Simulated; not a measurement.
# 2H-NbSSe monolayer in a perpendicular field

Aim: how the 2H-NbSSe monolayer screens a field along its normal, and what the field does to its bands. A positive field points along +c.

Calculated with an electronic-structure code; plane-wave DFT, PBE-D3(BJ), built-in PAW.

## 1. The structure

The cell holds 3 atoms: 1 Se, 1 Nb and 1 S. Cell: a = 3.405 Å, b = 3.405 Å, c = 37.963 Å, α = 90.0°, β = 90.0°, γ = 120.0°. Vacuum lies along c.

## 2. Relaxing the slab

The starting cell is a guess, so the in-plane lattice and the atoms are relaxed first, with the slab cut off from its images along the normal.

Contents of input.yaml:

```yaml
crystal:
  lattice:
    - [3.405, 0.0, 0.0]
    - [-1.7025, 2.9488164999, 0.0]
    - [0.0, 0.0, 37.9627737689]
  atoms:
    - { symbol: Se, position: [0.3333333333, 0.6666666667, 0.4543925084] }
    - { symbol: Nb, position: [0.0, 0.0, 0.5029907233], spin: 1.0 }
    - { symbol: S, position: [0.3333333333, 0.6666666667, 0.5456074916] }
  periodic: [true, true, false]
magnetization:
  spin_polarized: true
kpoints:
  mp_grid: { grid: [12, 12, 1] }
hamiltonian:
  xc: pbe
  dispersion: d3bj
scf:
  occupations: { method: fermi_dirac, width: 0.05 }
  convergence: { dr2_threshold: 1.0e-09 }
relax:
  f_tol: 0.004
  max_steps: 90
  cell: {}
output:
  write_potential: true
  write_density: true
  volumetric_format: npy
```

Launch:

```bash
$ dft run input.yaml --threads 2 --pin off --max-ram 3072MiB --backend cpu --events-out ev --progress --plain --runs-dir out
```

Numbers of over 12 decimals in the logs are rounded to 6 here.

Output:

```text
Warning: relax.cell: scf.convergence.dr2_threshold = 1e-9 eV is looser than the 1.65520640717e-10 eV advised for a relaxation that steers and ends on the stress (1e-10 eV for each atom of the cell: 3, times the square of relax.cell.stress_2d_tol = 0.05 N/m over 13.5 Å (the atoms' height at the walk's start and 5 Å past either face), 3.714e-2 GPa, over a crystal's default 0.05). What an SCF threshold leaves in a stress goes as its square root, and in the free energy as the threshold itself, and one threshold admits the most on a small cell: [figures from the program's tests cut] Set scf.convergence.dr2_threshold to 1.65520640717e-10 eV or tighter. [rest of the remark cut]
Engine: dft, aarch64-unknown-linux-gnu
Pseudopotentials: kind: paw
Pseudopotential: Se, paw, valence charge 16, recommended cutoff 420 eV (normal), Se.paw
Pseudopotential: Nb, paw, valence charge 13, recommended cutoff 420 eV (normal), Nb.paw
Pseudopotential: S, paw, valence charge 6, recommended cutoff 420 eV (normal), S.paw
Functional definition: PBE
  parameter kappa = 0.804
  parameter beta = 0.066725
  exchange = pbe_x(kappa = kappa, mu = beta*pi^2/3)
  correlation = pbe_c(beta = beta)
Crystal: 3 atoms, lattice volume = 381.174 Å³
Basis set: ecut = 420 eV, 7483 PW (Γ), exchange–correlation on 48×48×512 points (8 copies of the dense FFT grid, shifted against one another)
Bands: 22, of which v1, the nominal top of the filled ones, is band 18 counted from 1 (17 counted from 0)
Symmetry: 6 space group operations
Space group: P3m1 (ITA 156), of the structure as read, at distance tolerance 7.3e-5 Å
Magnetic group: BNS 156.49 (UNI 1279), of the structure as read, at distance tolerance 7.3e-5 Å
k-points: 19 of 144 (time reversal used)
Non-local potential: Se, projectors of the file, l = 0: 2, l = 1: 2, l = 2: 3, l = 3: 1
Non-local potential: Nb, projectors of the file, l = 0: 3, l = 1: 2, l = 2: 2, l = 3: 1
Non-local potential: S, projectors of the file, l = 0: 2, l = 1: 2, l = 2: 2
PAW form: soft (Blöchl's): semilocal exchange-correlation on the pseudo side does not see the compensation charge
PAW one-centre angular grid: Se, 590 points (default); XC on 64 Gauss nodes
PAW one-centre angular grid: Nb, 590 points (default); XC on 64 Gauss nodes
PAW one-centre angular grid: S, 110 points (default); XC on 64 Gauss nodes
Initial density: superposition of atomic densities (neutral atoms: chi_scale 0, normalization atom)
Starting moments: Σ|m| = 1 μB on 1 of 3 sites
Initial wavefunctions: pseudopotential atomic-orbital guess
Functional: x = pbe(κ = 0.804, μ = 0.219515), c = pbe(β = 0.066725)
SCF iter   1: F=—  HF=-10927.504127 eV  |F-HF|=—  |Δ(HF+E_count)|=         —  Δρ=1.40e-2 (↑1.40e-2 ↓1.16e-2)  dr2=4.15e0  dr2_m=2.68e-2  M=0.755 μB ∫|m|=0.856 μB  β_m=0.30  ethr=3.10e-3  ⟨swp⟩=15.2  Hψ=6688  notcnv=0
Mixer restart at iter 1: flushing history
preconditioner: auto → LDOS  [metal: Δε(μ)=0.059 eV  Ē_g=7.958 eV  σ=0.050 eV  W_gap=0.27  n_scr=22 (ndim 8)  ℏωp=7.8 eV  f_vac=0.800  D(μ)=1.91/eV (n_scr^D=10)]
spin=Collinear: LDOS preconditioning applied to the charge; magnetization (m = ρ↑ − ρ↓) channel mixes plain (no charge-response kernel on spin).
SCF iter   2: F=—  HF=-10927.077056 eV  |F-HF|=—  |Δ(HF+E_count)|=   4.27e-1  Δρ=8.42e-3 (↑8.42e-3 ↓7.21e-3)  dr2=1.41e0  dr2_m=1.22e-2  M=0.755 μB ∫|m|=0.848 μB  β_m=0.48  ethr=3.10e-3  ⟨swp⟩=3.7  Hψ=2103  notcnv=0
SCF iter   3: F=—  HF=-10927.043560 eV  |F-HF|=—  |Δ(HF+E_count)|=   3.35e-2  Δρ=2.51e-3 (↑2.31e-3 ↓2.51e-3)  dr2=4.83e-2  dr2_m=1.56e-3  M=0.733 μB ∫|m|=0.802 μB  β_m=0.63  ethr=3.10e-3  ⟨swp⟩=3.5  Hψ=1843  notcnv=0
SCF iter   4: F=—  HF=-10927.065094 eV  |F-HF|=—  |Δ(HF+E_count)|=         —  Δρ=9.69e-4 (↑9.69e-4 ↓6.55e-4)  dr2=2.53e-3  dr2_m=1.84e-3  M=0.655 μB ∫|m|=0.695 μB  β_m=0.63  ethr=1.38e-4  ⟨swp⟩=3.3  Hψ=2033  notcnv=0
SCF iter   5: F=—  HF=-10927.066108 eV  |F-HF|=—  |Δ(HF+E_count)|=   1.01e-3  Δρ=4.70e-4 (↑4.70e-4 ↓4.54e-4)  dr2=1.43e-4  dr2_m=6.86e-4  M=0.633 μB ∫|m|=0.664 μB  β_m=0.82  ethr=7.22e-6  ⟨swp⟩=3.3  Hψ=1651  notcnv=0
SCF iter   6: F=—  HF=-10927.066862 eV  |F-HF|=—  |Δ(HF+E_count)|=   7.55e-4  Δρ=2.30e-4 (↑2.10e-4 ↓2.30e-4)  dr2=1.16e-4  dr2_m=1.54e-4  M=0.586 μB ∫|m|=0.608 μB  β_m=0.86  ethr=4.10e-7  ⟨swp⟩=3.5  Hψ=2002  notcnv=0
SCF iter   7: F=—  HF=-10927.067111 eV  |F-HF|=—  |Δ(HF+E_count)|=   2.49e-4  Δρ=1.55e-4 (↑1.31e-4 ↓1.55e-4)  dr2=4.49e-5  dr2_m=6.69e-5  M=0.555 μB ∫|m|=0.573 μB  β_m=0.93  ethr=3.32e-7  ⟨swp⟩=2.9  Hψ=1770  notcnv=0
SCF iter   8: F=—  HF=-10927.067346 eV  |F-HF|=—  |Δ(HF+E_count)|=   2.35e-4  Δρ=7.20e-5 (↑7.20e-5 ↓7.20e-5)  dr2=2.85e-5  dr2_m=1.37e-5  M=0.510 μB ∫|m|=0.524 μB  β_m=0.96  ethr=1.28e-7  ⟨swp⟩=3.8  Hψ=1987  notcnv=0
SCF iter   9: F=—  HF=-10927.067439 eV  |F-HF|=—  |Δ(HF+E_count)|=   9.33e-5  Δρ=2.96e-5 (↑2.84e-5 ↓2.96e-5)  dr2=1.07e-5  dr2_m=1.56e-6  M=0.473 μB ∫|m|=0.486 μB  β_m=0.98  ethr=8.13e-8  ⟨swp⟩=3.7  Hψ=1940  notcnv=0
SCF iter  10: F=—  HF=-10927.067458 eV  |F-HF|=—  |Δ(HF+E_count)|=   1.83e-5  Δρ=9.26e-6 (↑8.34e-6 ↓9.26e-6)  dr2=3.93e-7  dr2_m=1.80e-7  M=0.459 μB ∫|m|=0.471 μB  β_m=0.99  ethr=3.06e-8  ⟨swp⟩=3.0  Hψ=1855  notcnv=0
SCF iter  11: F=—  HF=-10927.067459 eV  |F-HF|=—  |Δ(HF+E_count)|=   1.80e-6  Δρ=3.89e-6 (↑3.89e-6 ↓3.59e-6)  dr2=1.23e-7  dr2_m=3.69e-8  M=0.457 μB ∫|m|=0.469 μB  β_m=0.89  ethr=1.12e-9  ⟨swp⟩=3.9  Hψ=2090  notcnv=0
SCF iter  12: F=—  HF=-10927.067460 eV  |F-HF|=—  |Δ(HF+E_count)|=   2.84e-7  Δρ=1.87e-6 (↑1.87e-6 ↓1.45e-6)  dr2=1.08e-8  dr2_m=7.55e-9  M=0.455 μB ∫|m|=0.467 μB  β_m=0.84  ethr=3.50e-10  ⟨swp⟩=3.1  Hψ=1813  notcnv=0
SCF iter  13: F=—  HF=-10927.067460 eV  |F-HF|=—  |Δ(HF+E_count)|=   1.09e-7  Δρ=7.21e-7 (↑7.21e-7 ↓6.27e-7)  dr2=2.28e-9  dr2_m=1.27e-9  M=0.454 μB ∫|m|=0.467 μB  β_m=0.90  ethr=3.08e-11  ⟨swp⟩=4.1  Hψ=2103  notcnv=0
SCF iter  14: F=—  HF=-10927.067460 eV  |F-HF|=—  |Δ(HF+E_count)|=   1.86e-8  Δρ=1.70e-7 (↑1.70e-7 ↓1.58e-7)  dr2=1.60e-10  dr2_m=5.24e-11  M=0.454 μB ∫|m|=0.466 μB  β_m=0.91  ethr=6.52e-12  ⟨swp⟩=3.9  Hψ=2067  notcnv=0
SCF iter  15: F=-10927.067460 eV  HF=-10927.067460 eV  |F-HF|=7.42e-10  |Δ(HF+E_count)|=   4.18e-9  Δρ=5.17e-8 (↑4.47e-8 ↓5.17e-8)  dr2=2.79e-11  dr2_m=2.45e-12  M=0.454 μB ∫|m|=0.466 μB  ethr=1.00e-12  ⟨swp⟩=8.5  Hψ=6220  notcnv=0
SCF 1 converged in 15 iterations: F = -10927.067460 eV  dr2 = 2.79e-11
  greatest PAW one-centre occupation: 1.000 electrons in one spin orbital (limit 2), on the Se atom at site 0 (counted from 0), in its partial waves of l = 2
[...]
WARN: the starting moments were not kept: the SCF closed with an absolute magnetisation of 4.1e-5 μB, where they sum to 1 μB in size (1 site). That is at most 0.1 of that sum. Measured as dr2_m measures the in/out step, that magnetisation stands 2.5e-10 eV from none, at or under the dr2_threshold of 1.0e-9 eV: it is no larger than a step whose dr2_m would equal this threshold. The system may hold no moment; this SCF  [...]
SCF 3 converged in 13 iterations: F = -10927.265514 eV  dr2 = 8.15e-10
relax step   3: F+E_penalty+E_count = -10927.26551360 eV  Δ(F+E_penalty+E_count) = -8.884e-2 eV  max|allowed force component| = 2.197e-1 eV/Å  Δτ_max = 0.0930 Å  P = -0.587 N/m  Ω = 376.444 Å³  energy of the carried Pulay correction = +6.661e-5 eV  fix = [c, alpha, beta]  reactions: c -0.000 N/m  (13 SCF iters, accepted)
[...]
relax step   4: F+E_penalty+E_count = -10927.26794819 eV  Δ(F+E_penalty+E_count) = -2.435e-3 eV  max|allowed force component| = 5.562e-2 eV/Å  Δτ_max = 0.0083 Å  P = -0.081 N/m  Ω = 375.104 Å³  energy of the carried Pulay correction = +8.564e-5 eV  fix = [c, alpha, beta]  reactions: c -0.000 N/m  (12 SCF iters, accepted)
[...]
relax step   5: F+E_penalty+E_count = -10927.26807674 eV  Δ(F+E_penalty+E_count) = -1.285e-4 eV  max|allowed force component| = 1.259e-2 eV/Å  Δτ_max = 0.0023 Å  P = +0.013 N/m  Ω = 374.896 Å³  energy of the carried Pulay correction = +8.860e-5 eV  fix = [c, alpha, beta]  reactions: c +0.000 N/m  (8 SCF iters, accepted)
[...]
relax step   6: F+E_penalty+E_count = -10927.26808072 eV  Δ(F+E_penalty+E_count) = -3.979e-6 eV  max|allowed force component| = 1.303e-3 eV/Å  Δτ_max = 0.0004 Å  P = +0.006 N/m  Ω = 374.929 Å³  energy of the carried Pulay correction = +8.812e-5 eV  fix = [c, alpha, beta]  reactions: c +0.000 N/m  (5 SCF iters, accepted)
Initial wavefunctions: pseudopotential atomic-orbital guess (no wavefunctions were taken with the density)
iter 1 solved again at ethr=1.75e-7 eV; its pass at ethr=3.10e-3 eV (dr2=6.11e-5 eV) is discarded
SCF iter   1: F=—  HF=-10927.267990 eV  |F-HF|=—  |Δ(HF+E_count)|=         —  Δρ=3.76e-6 (↑3.75e-6 ↓3.76e-6)  dr2=3.73e-8  dr2_m=2.19e-11  M=0.000 μB ∫|m|=0.000 μB  β_m=0.65  ethr=1.75e-7  ⟨swp⟩=6.3  Hψ=10750  notcnv=0
eigensolver tolerance schedule: the retry pair's looser diagonalisation over-reported the residual by 1636.25 of it (diagonalisation noise at 0.10 of the residual, at the tolerance the schedule requests for it); recorded, not acted on — ethr = c·dr2/N_el stays at c = 1.0e-1
preconditioner: auto → LDOS  [metal: Δε(μ)=0.077 eV  Ē_g=7.927 eV  σ=0.050 eV  W_gap=0.36  n_scr=18 (ndim 8)  ℏωp=7.9 eV  f_vac=0.811  D(μ)=2.96/eV (n_scr^D=14)]
spin=Collinear: LDOS preconditioning applied to the charge; magnetization (m = ρ↑ − ρ↓) channel mixes plain (no charge-response kernel on spin).
SCF iter   2: F=—  HF=-10927.267983 eV  |F-HF|=—  |Δ(HF+E_count)|=   6.57e-6  Δρ=1.22e-6 (↑1.22e-6 ↓1.22e-6)  dr2=7.32e-9  dr2_m=1.80e-11  M=0.000 μB ∫|m|=0.000 μB  β_m=0.51  ethr=1.07e-10  ⟨swp⟩=4.8  Hψ=2504  notcnv=0
SCF iter   3: F=—  HF=-10927.267983 eV  |F-HF|=—  |Δ(HF+E_count)|=   6.84e-9  Δρ=5.93e-7 (↑5.87e-7 ↓5.93e-7)  dr2=9.55e-10  dr2_m=2.38e-11  M=0.000 μB ∫|m|=0.000 μB  β_m=0.62  ethr=2.09e-11  ⟨swp⟩=3.6  Hψ=1510  notcnv=0
SCF iter   4: F=-10927.267983 eV  HF=-10927.267983 eV  |F-HF|=1.20e-9  |Δ(HF+E_count)|=   4.05e-9  Δρ=1.53e-7 (↑1.16e-7 ↓1.53e-7)  dr2=2.96e-10  dr2_m=8.78e-12  M=0.000 μB ∫|m|=0.000 μB  ethr=2.73e-12  ⟨swp⟩=11.2  Hψ=6866  notcnv=0
the starting moments were not kept: the SCF closed with an absolute magnetisation of 2.2e-4 μB, where they sum to 1 μB in size (1 site). That is at most 0.1 of that sum.
SCF 7 converged in 4 iterations: F = -10927.267983 eV  dr2 = 2.96e-10
relax step   7: F+E_penalty+E_count = -10927.26798330 eV  Δ(F+E_penalty+E_count) = +9.742e-5 eV  max|allowed force component| = 1.259e-3 eV/Å  Δτ_max = 0.0000 Å  P = +0.007 N/m  Ω = 374.929 Å³  fix = [c, alpha, beta]  reactions: c +0.000 N/m  stress off target by 6.81e-3 N/m on what of the cell is left free  SCF on the basis re-selected at this cell (its energy is not comparable with the rows above)  (4 SCF iters)
basis re-selected at this cell: Δ(F+E_penalty+E_count) = +9.742e-5 eV, ΔP = +0.001 N/m vs the last step (what re-selecting the basis moved, of the pressure what is left beyond the Pulay correction that the steps carried, after the strain that the cell walked since its last selection, with what the two solves' SCF thresholds leave and, on support functions, any second-order correction that the steps lacked; it is no m [...]
WARN: The input density's exchange-correlation potential varies sharply where the density is thin. Do not read a vacuum level from v_tot or v_xc, or from such a field of the output density. On a cell that repeats whose density bears no net charge and no dipole along the vacuum's axis use v_es (v_loc + v_h of the components); under efield.dipole_correction with no amplitude use v_es + v_field, which holds any external [...]
SCF converged after 4 iterations
Magnetization: 0.0002 μB (17.5001 up, 17.4999 down)
Absolute magnetization: 0.0002 μB (∫|ρ↑−ρ↓|, with the PAW one-centre terms)
Spin contamination: 0.0000 ħ² per cell (⟨S²⟩ above its minimum at these occupations)
Per-site moments (μB) at R_I (Å): [(4.52693320881412e-6, 1.076705), (0.000105307, 1.016824), (1.2810129607183934e-5, 1.016824)]
Free energy (F): -10927.267983 eV
Harris-Foulkes:  -10927.267983 eV  (|F-HF|=1.20e-9)
Internal energy: -10927.243943 eV  (E = F + TS)
E sigma→0 (E₀):  -10927.255963 eV
Entropy (-TS):   -0.024041 eV (-8.014 meV/atom)
Fermi energy:    -5.707618 eV
--- Per-component energies (eV) ---
  E_band       = -1048.887113
  E_kinetic    = 619.956180
  E_local      = -92905.513461  (includes V_loc(G=0)·N_el)
  E_nonlocal   = -448.630755
  E_hartree    = 45988.586704
  E_xc         = -377.303583
  E_vxc        = -399.128865  (∫ρ·V_xc dr)
  E_paw        = -5584.503603  (= ΣΔE_a)
  E_vpaw       = 107.258895  (= ΣTr[D̂ρ^β])
  E_aug_tail   = -0.000580  (compensation charges beyond the density's cutoff)
  E_ewald      = 41781.126570
  E_disp       = -0.961415  (pairwise vdW)
  E_smearing   = -0.024041  (= −TS)
  E_closure    = 0.000000  (closes the sum)
  Σ components = -10927.267983   (vs F -10927.267983, Δ=0.00e0)
--- Forces (eV/Å), atoms counted from 1 ---
  atom   1  Se     0.00000000    -0.00000000     0.00125920
  atom   2  Nb     0.00000000    -0.00000000    -0.00049763
  atom   3  S      0.00000000    -0.00000000    -0.00076177
  max |Σ_I F_I| component: 2.01e-7 eV/Å
--- 2D stress c σ (N/m, compression-positive) ---
        0.006811       0.000000       0.000000
        0.000000       0.006811      -0.000000
        0.000000      -0.000000       0.000000
  P = ½ c Tr σ = 0.0068 N/m
--- Band table (eV; the first three rows and the last of 38) ---
  k-point 0 ↑: bands = [... 14 lower, -7.2376, -6.5469, -6.5469, -4.9345, -2.6907, -2.6907, -2.4873, -2.4873]
  k-point 1 ↑: bands = [... 14 lower, -7.4125, -6.6630, -6.5396, -5.0092, -2.8672, -2.6841, -2.5908, -2.5059]
  k-point 2 ↑: bands = [... 14 lower, -7.8937, -6.8636, -6.6329, -5.2995, -3.1902, -2.8000, -2.7066, -2.0994]
  k-point 18 ↓: bands = [... 14 lower, -8.9345, -8.2313, -7.4134, -5.1996, -3.6265, -2.1215, -1.7960, -0.7361]
  the weakly bound empty levels are not read free of the cell's end (no_gap_told)
--- Relaxed structure (6 steps of the walk, 6 accepted, 1 SCFs on fresh bases) ---
  F+E_penalty+E_count = -10927.26798330 eV   max|allowed force component| = 1.259e-3 eV/Å   (the final SCF, on the basis selected at the relaxed cell)
  cell:  # Å, volume = 374.9293 Å³
    - [3.376995, -2.0728061983216e-18, 0]
    - [-1.688497, 2.924563, 0]
    - [0, 0, 37.9627737689]
  atoms:
    - { symbol: Se, position: [0.333333, 0.666667, 0.457277] }
    - { symbol: Nb, position: [0, -3.700743415524895e-17, 0.502991] }
    - { symbol: S, position: [0.333333, 0.666667, 0.542723] }
```

Run time: 1.8 min. Hardware: 2 threads of Arm Neoverse V2, shared host; peak memory 0.74 GiB.

Relaxation path:

```
step  energy less that of the first step (eV)  largest force component (eV/Å)  volume (Å³)
   1                                   0.0000                          1.5766       381.17
   2                                  -0.1092                          1.5685       379.15
   3                                  -0.1981                          0.2197       376.44
   4                                  -0.2005                          0.0556       375.10
   5                                  -0.2006                          0.0126       374.90
   6                                  -0.2006                          0.0013       374.93
  7*                                  -0.2005                          0.0013       374.93
```

Relaxation steps marked * repeat the geometry before them on a plane-wave basis chosen anew for their cell, so energy and pressure can jump there.

Forces are held to the 6 operations that the run works with; a distortion that breaks them can't arise in this run.

```
cell as run  before  after  change
      a (Å)   3.405  3.377  -0.8 %
      b (Å)   3.405  3.377  -0.8 %
```

The atoms that moved most (Å, along periodic axes as changes of fractional coordinates times the final cell, across vacuum about the mean position):

```
atom     dx     dy      dz  length
  S3  0.000  0.000  -0.110   0.110
 Se1  0.000  0.000   0.110   0.110
```

The relaxed structure:

```
Se Nb S
1.0
     3.37699    0.00000    0.00000
    -1.68850    2.92456    0.00000
     0.00000    0.00000   37.96277
Se Nb S
1 1 1
Direct
  0.33333 0.66667 0.45728
  0.00000 0.00000 0.50299
  0.33333 0.66667 0.54272
```

This step gave:

| Item | Value |
| --- | --- |
| energy at zero smearing | -10927.2560 eV |

The lattice constant a goes from 3.405 to 3.377 Å.

(Continued in part 2 of 2.)

[Logs are printed without paths, hosts, clocks, repeated set-up lines and the standing remarks that a program may print on its own settings, such as how far it seeks lower states.]

[Hosts, paths, dates, database ids (printed as entryN), source tags and the programs' standing remarks are cut or masked in the printed files.]

[Maps of the electrostatic potential energy from the program leave out the sawtooth potential of an applied field or a dipole correction, so their vacuum need not be flat; planar profiles and work functions include it.]
